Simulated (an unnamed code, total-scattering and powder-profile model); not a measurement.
**What does this PDF say?**

The sample is crystalline NaCoS2. Simulated PDF in the usual small-box form: Gaussian pair peaks weighted by bi bj/⟨b⟩² (atomic numbers for X-rays), the baseline −4πρ₀r, resolution damping and a Fourier cut at Qmax. Settings: X-ray weights (bi = Z), Uiso Co 0.0057, S 0.006, Na 0.0073 Å², Qmax 30 Å⁻¹, Qdamp 0.017 Å⁻¹, Qbroad 0.01 Å⁻¹, δ₂ 1 Å², r up to 22.0 Å, spherical particle of diameter 20 Å.

r (Å), G (Å⁻²) and a bar:
```
     1.00      -0.70 ######
     1.40      -0.95 #####
     1.60      -1.06 ####
     2.00      -1.21 ###
     2.20       2.59 ##########################
     2.60      -1.46 ##
     2.80      -0.14 ##########
     3.20      -1.28 ###
     3.40       2.88 ############################
     3.80      -0.09 ##########
     4.00      -0.77 ######
     4.40      -1.03 ####
     4.60      -1.04 ####
     5.00      -1.64 #
     5.20      -0.62 #######
     5.60       2.35 #########################
     5.80       0.04 ###########
     6.20      -0.44 ########
     6.40      -1.78 
     6.80      -0.71 ######
     7.00      -1.19 ####
     7.40       3.21 ##############################
     7.60       0.11 ###########
     8.00      -0.40 ########
     8.40      -0.97 #####
     8.60      -0.58 #######
     9.00       0.81 ################
     9.20       1.87 ######################
     9.60      -0.85 ######
     9.80      -1.65 #
    10.20       0.57 ##############
    10.40       0.57 ##############
    10.80      -0.24 #########
    11.00       0.54 ##############
    11.40      -0.55 #######
    11.60      -0.92 #####
    12.00      -0.39 ########
    12.20       0.12 ###########
    12.60      -0.04 ##########
    12.80      -0.13 ##########
    13.20       0.47 ##############
    13.40      -0.08 ##########
    13.80      -0.32 #########
    14.00       0.39 #############
    14.40       0.09 ###########
    14.60       0.20 ############
    15.00       0.03 ###########
    15.40      -0.22 #########
    15.60       0.11 ###########
    16.00      -0.14 ##########
    16.20      -0.04 ##########
    16.60      -0.19 ##########
    16.80      -0.16 ##########
    17.20       0.02 ###########
    17.40       0.06 ###########
    17.80       0.06 ###########
    18.00       0.02 ###########
    18.40      -0.01 ###########
    18.60      -0.02 ###########
    19.00      -0.01 ###########
    19.20       0.00 ###########
    19.60       0.00 ###########
    19.80       0.00 ###########
    20.20       0.00 ###########
    20.40       0.00 ###########
    20.80       0.00 ###########
    21.00       0.00 ###########
    21.40       0.00 ###########
    21.60       0.00 ###########
    22.00       0.00 ###########
```

**Question.** Assign the peaks at low r and give the coordination.

| maximum (Å) | G (Å⁻²) | heaviest pairs near it |
| --- | --- | --- |
| 2.29 | 4.8 | Co–S 2.294 Å, 6 per Co on average |
| 2.93 | 0.6 | S–Na 2.874 Å, 3 per S on average; S–S 3.018 Å, 3 per S on average |
| 3.45 | 3.6 | Co–Co 3.455 Å, 6 per Co on average; S–S 3.455 Å, 6 per S on average; Na–Na 3.455 Å, 6 per Na on average |
| 4.15 | 0.9 | Co–S 4.147 Å, 6 per Co on average |

Weights bi bj/⟨b⟩² an atom pair: Co–Co 2.38, Co–S 1.41, Co–Na 0.97, S–S 0.84, S–Na 0.57, Na–Na 0.40.

Below the shortest distance G follows −4πρ₀r with ρ₀ = 0.0604 Å⁻³, a slope of -0.759 Å⁻³, scaled by the particle's shape factor. The cut at Qmax adds ripples of period 2π/Qmax = 0.21 Å.

The structure:

Space group P6_3/mmc (no. 194), a = 3.4552 Å, c = 12.8044 Å.

| site | atom | x | y | z |
| --- | --- | --- | --- | --- |
| 2a | Co | 0 | 0 | 0 |
| 4f | S | 1/3 | 2/3 | 0.0885 |
| 2d | Na | 1/3 | 2/3 | 3/4 |

The structure is made up (other elements in a known structure type) and was relaxed with DFT (PBE) in that symmetry; it need not be stable.

The run (unnamed code, cell relaxation, PBE, spin-polarised, NaCoS2, 8 atoms, k-mesh 9×9×3, cutoff 420 eV) took 14 s on 4 threads of Intel Xeon 6975P-C (Granite Rapids), shared host.

[Logs are printed without paths, hosts, clocks, repeated set-up lines and the standing remarks that a program may print on its own settings, such as how far it seeks lower states.]

[A formula made up here can match a known compound.]
